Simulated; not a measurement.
# H on Ta(110), ontop start, 2x2 cell: photoemission fingerprints, part 4 of 4

Aim: how the adsorbate changes the work function, the valence spectrum and the core levels in H on Ta(110), ontop start, 2x2 cell. Spin–orbit coupling is left out of the bands throughout.

DFT, PBE, plane-wave PAW, default files, scalar-relativistic.

So far, work function, upper face (eV): step 2 (the clean face) 4.79; step 3 (relaxation) 4.44; step 4 (layer-resolved bands, DOS and potential) 4.43.

### Step 5. Z+1 stand-in on atom 6

System of this step: Ta15H3W. The cell holds 19 atoms: 3 H, 15 Ta and 1 W. Cell: a = 6.620 Å, b = 5.733 Å, c = 23.672 Å, α = 90.0°, β = 90.0°, γ = 54.7°. It derives from Ta. Regions: ad, 3 atoms (3 H); L1, 4 atoms (3 Ta and 1 W); L2, 4 atoms (4 Ta); L3, 4 atoms (4 Ta); rest, 4 atoms (4 Ta). Vacuum lies along c.

An atom with a screened core hole acts much like the next element, so total energies with that element on different sites give core-level shifts.

File input.yaml:

```yaml
crystal:
  lattice:
    - [6.62, 0.0, 0.0]
    - [3.31, 4.6810468915, 0.0]
    - [0.0, 0.0, 23.6715703372]
  atoms:
    - { symbol: H, position: [0.1987491755, 0.1213227696, 0.6527464393] }
    - { symbol: H, position: [0.8048565338, 0.3692751698, 0.6555363279] }
    - { symbol: H, position: [0.176377375, 0.6397809435, 0.6564001558] }
    - { symbol: Ta, position: [-0.0003852777, 0.0010559606, 0.6119653627] }
    - { symbol: Ta, position: [0.5014342884, -0.0034749872, 0.6085462509] }
    - { symbol: W, position: [-0.0007821087, 0.5017680508, 0.6130871964] }
    - { symbol: Ta, position: [0.4998215648, 0.4958500924, 0.6124872738] }
    - { symbol: Ta, position: [0.7487069605, 0.5017512583, 0.5142792128] }
    - { symbol: Ta, position: [0.2504633279, 0.4974248959, 0.5142435116] }
    - { symbol: Ta, position: [0.752072246, -0.0010156823, 0.51364882] }
    - { symbol: Ta, position: [0.2488160982, -0.001167629, 0.5144466348] }
    - { symbol: Ta, position: [0.0, 0.0, 0.415710631] }
    - { symbol: Ta, position: [0.5, 0.0, 0.415710631] }
    - { symbol: Ta, position: [0.0, 0.5, 0.415710631] }
    - { symbol: Ta, position: [0.5, 0.5, 0.415710631] }
    - { symbol: Ta, position: [0.75, 0.5, 0.316835761] }
    - { symbol: Ta, position: [0.25, 0.5, 0.316835761] }
    - { symbol: Ta, position: [0.75, 0.0, 0.316835761] }
    - { symbol: Ta, position: [0.25, 0.0, 0.316835761] }
kpoints:
  mp_grid: { grid: [8, 8, 1] }
scf:
  occupations: { method: fermi_dirac, width: 0.05 }
  n_extra_bands: 17
hamiltonian:
  xc: pbe
  pseudopotentials: { kind: paw }
output:
  forces: true
  write_potential: true
  volumetric_format: []
efield:
  axis: 3
  dipole_correction: true
```

Launch:

```sh
dft run input.yaml --threads 4 --pin off --max-ram 20480MiB --backend cpu --events-out ev --progress --plain --runs-dir out
```

Numbers of over 12 decimals in the logs are rounded to 6 here.

The program printed:

```text
[...]
Crystal: 19 atoms, lattice volume = 733.547 Å³
Basis set: ecut = 420 eV, 14339 PW (Γ), exchange–correlation on 90×80×320 points (8 copies of the dense FFT grid, shifted against one another)
Bands: 123, of which v1, the nominal top of the filled ones, is band 106 counted from 1 (105 counted from 0)
Symmetry: 1 space group operations
[...]
k-points: 34 of 64 (time reversal used)
[...]
SCF iter   1: F=—  HF=-159409.609456 eV  |F-HF|=—  |Δ(HF+E_count)|=         —  Δρ=5.53e-3  dr2=4.29e0  ethr=1.77e-3  p=0.061 e·Å  D=1.50e-2 V/Å  ΔV_dip=-0.35 eV  dr2_dipole=3.27e-1  V_vac-E_F(+/−)=4.67/5.03 eV  ⟨swp⟩=10.3  Hψ=20765  notcnv=0  defer=40
[...]
SCF iter   8: F=-159409.478815 eV  HF=-159409.478815 eV  |F-HF|=1.50e-8  |Δ(HF+E_count)|=   3.51e-7  Δρ=1.35e-6  dr2=3.27e-8  ethr=4.72e-11  p=0.066 e·Å  D=1.62e-2 V/Å  ΔV_dip=-0.38 eV  dr2_dipole=5.25e-9  V_vac-E_F(+/−)=4.43/4.81 eV  ⟨swp⟩=25.6  Hψ=38873  notcnv=0
SCF 1 converged in 8 iterations: F = -159409.478815 eV  dr2 = 3.27e-8
[...]
SCF converged after 8 iterations
Free energy (F): -159409.478815 eV
[...]
Internal energy: -159409.319618 eV  (E = F + TS)
E sigma→0 (E₀):  -159409.399217 eV
Entropy (-TS):   -0.159197 eV (-8.379 meV/atom)
Fermi energy:    4.787658 eV
Dipole field:    D = 0.016257 V/Å  (p = 0.065901 e·Å, saw-weighted, corrected)
Work function:   Φ+ = 4.4293 eV   Φ− = 4.8141 eV
[...]
--- Forces (eV/Å), atoms counted from 1 ---
  atom   1  H     -0.00993981     0.29035760    -0.06760869
  atom   2  H      0.13081015     0.11385112    -0.10278570
  atom   3  H     -0.24175105    -0.11228146    -0.12396265
  atom   4  Ta    -0.18943326    -0.03852474     0.05975849
  atom   5  Ta     0.25888505    -0.16747779     0.27864371
  atom   6  W      0.07122864    -0.14887038    -0.54962301
  atom   7  Ta    -0.00425917     0.05792314     0.06601932
  atom   8  Ta     0.19659310    -0.03862208     0.32772445
  atom   9  Ta    -0.17767772     0.03060492     0.34810030
  atom  10  Ta    -0.00746067     0.15342734    -0.00483016
  atom  11  Ta    -0.00776864    -0.14604929    -0.10337368
  atom  12  Ta     0.02006004     0.01445892    -0.44444703
  atom  13  Ta    -0.02611317     0.00514115    -0.49390102
  atom  14  Ta    -0.00108165     0.02888786    -0.38361071
  atom  15  Ta    -0.00713083    -0.02823208    -0.49064021
  atom  16  Ta     0.01537118    -0.00458402     0.42333895
  atom  17  Ta    -0.01480622     0.00241575     0.43447756
  atom  18  Ta     0.00322733    -0.00203047     0.38083494
  atom  19  Ta    -0.00876295    -0.01039379     0.44581158
  max |Σ_I F_I| component: 7.36e-5 eV/Å
--- Band table (eV; the first three rows and the last of 34) ---
  k-point 0: bands = [... 102 lower, 4.8672, 5.0264, 5.1411, 5.1518, 5.3094, 5.6597, 5.7684, 6.0000, ... 13 higher]
  k-point 1: bands = [... 102 lower, 4.8429, 4.8978, 4.9597, 5.2932, 5.3040, 5.4051, 5.6106, 5.6809, ... 13 higher]
  k-point 2: bands = [... 102 lower, 4.7654, 4.9088, 4.9273, 5.0051, 5.0482, 5.2756, 5.3105, 5.3400, ... 13 higher]
  k-point 33: bands = [... 102 lower, 4.3725, 4.3971, 4.4090, 4.4410, 4.4657, 4.5824, 4.8556, 4.9254, ... 13 higher]
```

The job ended after 2.6 min (4 threads of Arm Neoverse V1, shared host; peak memory 3.4 GiB; 10 min of CPU time).

Numbers from this step:

| Property | Result |
| --- | --- |
| free energy | -159409.4788 eV |
| energy at zero smearing | -159409.3992 eV |
| smearing term TS | 0.1592 eV |
| Fermi energy | 4.788 eV |

### Step 6. Z+1 stand-in on atom 7

System of this step: Ta15H3W. The cell holds 19 atoms: 3 H, 15 Ta and 1 W. Its edges and angles: a = 6.620 Å, b = 5.733 Å, c = 23.672 Å, α = 90.0°, β = 90.0°, γ = 54.7°. It derives from Ta. Regions: ad, 3 atoms (3 H); L1, 4 atoms (3 Ta and 1 W); L2, 4 atoms (4 Ta); L3, 4 atoms (4 Ta); rest, 4 atoms (4 Ta). Vacuum lies along c.

The same swap on atom 7.

Edit input.yaml of step 5 so:

```diff
@@ -11,4 +11,4 @@
     - { symbol: Ta, position: [0.5014342884, -0.0034749872, 0.6085462509] }
-    - { symbol: W, position: [-0.0007821087, 0.5017680508, 0.6130871964] }
-    - { symbol: Ta, position: [0.4998215648, 0.4958500924, 0.6124872738] }
+    - { symbol: Ta, position: [-0.0007821087, 0.5017680508, 0.6130871964] }
+    - { symbol: W, position: [0.4998215648, 0.4958500924, 0.6124872738] }
     - { symbol: Ta, position: [0.7487069605, 0.5017512583, 0.5142792128] }
```

The program printed:

```text
[...]
Crystal: 19 atoms, lattice volume = 733.547 Å³
Basis set: ecut = 420 eV, 14339 PW (Γ), exchange–correlation on 90×80×320 points (8 copies of the dense FFT grid, shifted against one another)
Bands: 123, of which v1, the nominal top of the filled ones, is band 106 counted from 1 (105 counted from 0)
Symmetry: 1 space group operations
[...]
k-point 0: bands = [... 102 lower, 4.8376, 5.0136, 5.1342, 5.1520, 5.2990, 5.6474, 5.7613, 5.9829, ... 13 higher]
  k-point 1: bands = [... 102 lower, 4.8278, 4.8775, 4.9702, 5.2798, 5.2919, 5.3916, 5.5713, 5.6662, ... 13 higher]
  k-point 2: bands = [... 102 lower, 4.7521, 4.8954, 4.9130, 4.9667, 5.0243, 5.2609, 5.2995, 5.3230, ... 13 higher]
  k-point 33: bands = [... 102 lower, 4.3224, 4.3604, 4.3860, 4.4155, 4.4444, 4.5614, 4.8205, 4.8952, ... 13 higher]
[key lines of the parts left out:]
SCF converged after 8 iterations
Free energy (F): -159409.520940 eV
Fermi energy:    4.773315 eV
Dipole field:    D = 0.014823 V/Å  (p = 0.060090 e·Å, saw-weighted, corrected)
Work function:   Φ+ = 4.4641 eV   Φ− = 4.8150 eV
```

It took 2.6 min on 4 threads; peak memory 3.4 GiB; 10 min of CPU time.

This step gave:

```
free energy             : -159409.5209 eV
energy at zero smearing : -159409.4410 eV
smearing term TS        : 0.1599 eV
Fermi energy            : 4.773 eV
```

### Step 7. Z+1 stand-in on atom 12

System of this step: Ta15H3W. The cell holds 19 atoms: 3 H, 15 Ta and 1 W. Cell: a = 6.620 Å, b = 5.733 Å, c = 23.672 Å, α = 90.0°, β = 90.0°, γ = 54.7°. It derives from Ta. Regions: ad, 3 atoms (3 H); L1, 4 atoms (4 Ta); L2, 4 atoms (4 Ta); L3, 4 atoms (1 W and 3 Ta); rest, 4 atoms (4 Ta). Vacuum lies along c.

The same swap on atom 12.

Edit input.yaml of step 6 so:

```diff
@@ -12,3 +12,3 @@
     - { symbol: Ta, position: [-0.0007821087, 0.5017680508, 0.6130871964] }
-    - { symbol: W, position: [0.4998215648, 0.4958500924, 0.6124872738] }
+    - { symbol: Ta, position: [0.4998215648, 0.4958500924, 0.6124872738] }
     - { symbol: Ta, position: [0.7487069605, 0.5017512583, 0.5142792128] }
@@ -17,3 +17,3 @@
     - { symbol: Ta, position: [0.2488160982, -0.001167629, 0.5144466348] }
-    - { symbol: Ta, position: [0.0, 0.0, 0.415710631] }
+    - { symbol: W, position: [0.0, 0.0, 0.415710631] }
     - { symbol: Ta, position: [0.5, 0.0, 0.415710631] }
```

The program printed:

```text
[...]
Crystal: 19 atoms, lattice volume = 733.547 Å³
Basis set: ecut = 420 eV, 14339 PW (Γ), exchange–correlation on 90×80×320 points (8 copies of the dense FFT grid, shifted against one another)
Bands: 123, of which v1, the nominal top of the filled ones, is band 106 counted from 1 (105 counted from 0)
Symmetry: 1 space group operations
[...]
k-point 0: bands = [... 102 lower, 4.8806, 5.0338, 5.0900, 5.1321, 5.2697, 5.6379, 5.7472, 5.9959, ... 13 higher]
  k-point 1: bands = [... 102 lower, 4.8504, 4.9291, 4.9580, 5.2460, 5.2512, 5.3697, 5.6366, 5.6578, ... 13 higher]
  k-point 2: bands = [... 102 lower, 4.7239, 4.9243, 4.9400, 5.0686, 5.0986, 5.2268, 5.3071, 5.3426, ... 13 higher]
  k-point 33: bands = [... 102 lower, 4.3438, 4.3815, 4.4152, 4.4403, 4.5330, 4.6356, 4.8621, 4.9250, ... 13 higher]
[key lines of the parts left out:]
SCF converged after 8 iterations
Free energy (F): -159409.928961 eV
Fermi energy:    4.789078 eV
Dipole field:    D = 0.015820 V/Å  (p = 0.064132 e·Å, saw-weighted, corrected)
Work function:   Φ+ = 4.4290 eV   Φ− = 4.8034 eV
```

Elapsed: 2.5 min, on 4 threads; peak memory 3.4 GiB; 10 min of CPU time.

This step gave:

| Property | Result |
| --- | --- |
| free energy | -159409.9290 eV |
| energy at zero smearing | -159409.8501 eV |
| smearing term TS | 0.1576 eV |
| Fermi energy | 4.789 eV |

### Step 8. Shifts from the Z+1 runs

An atom with a screened core hole acts like the next element, so the difference of two such total energies is the shift between the two sites; positive is more bound. Shifts count from the last listed atom of each element.

```
atom   region  replaced by  shell meant  free energy (eV)  shift (eV)
 Ta6  layer 1            W           4f       -159409.479       +0.45
 Ta7  layer 1            W           4f       -159409.521       +0.41
Ta12  layer 3            W           4f       -159409.929       +0.00
```

The stand-in's nearest image is 5.7 Å away. The method gives no absolute levels and the same shift for every shell of an atom.

### Step 9. Outcome

| Property | Result |
| --- | --- |
| work function | 4.43 eV (other face 4.82 eV) |
| change from the clean face | -0.36 eV |
| Ta 5d centre of the filled part above −10 eV, from the plotted curve, layer 1 | -2.00 eV |
| Ta 5d centre of the filled part above −10 eV, from the plotted curve, layer 3 | -1.83 eV |
| Ta core shifts among the listed atoms, from the last listed one | +0.00 to +0.45 eV |

**Reading.** The Fermi level of H on Ta(110), ontop start, 2x2 cell lies 4.43 eV (other face 4.82 eV) below the vacuum, a change of -0.36 eV from the clean face. Only the strongest levels a point were stored, too few to count surface states. The group slid 1.8 Å sideways from its starting site. After relaxation H1 stands 0.98 Å above the top layer, bonded to 3 Ta atoms at 1.99 to 2.05 Å. The bare lower face differs from the lower face of the clean 1×1 slab by 0.04 eV, a measure of the error from mesh and slab. Core shifts by the Z+1 route: Ta +0.00 to +0.45 eV. Among the sites run, the most bound Ta 4f level is that of Ta6 (layer 1), bonded to 3 H; the least bound, 0.45 eV shallower, that of Ta12 (layer 3), bonded to 14 Ta. At 21.2 eV the valence spectrum has its highest listed peaks within 9.55 eV at 1.1 eV (Ta 5d), 2.2 eV (Ta 5d), 2.8 eV (Ta 5d) and 5.2 eV (H 1s). At 1486.7 eV the valence spectrum has its highest listed peaks within 9.55 eV at 1.2 eV (Ta 5d) and 2.9 eV (Ta 5d). The shell named is the one with most of the intensity, cross sections included, not always the one with most states there. In the main run, from 1486.7 eV towards hard X-rays the Ta 6s share grows by 15 points, as its cross section falls more slowly with photon energy than those of the shells it gains on. Spin–orbit coupling is left out, which matters for the heavy atoms here. The slab's own atoms span 7.0 Å, so bulk bands appear as a few quantum-well levels, and states of the two faces can mix.

[Logs are printed without paths, hosts, clocks, repeated set-up lines and the standing remarks that a program may print on its own settings, such as how far it seeks lower states.]

[Hosts, paths, dates, database ids (printed as entryN), source tags and the programs' standing remarks are cut or masked in the printed files.]

[Maps of the electrostatic potential energy from the program leave out the sawtooth potential of an applied field or a dipole correction, so their vacuum need not be flat; work functions include it.]
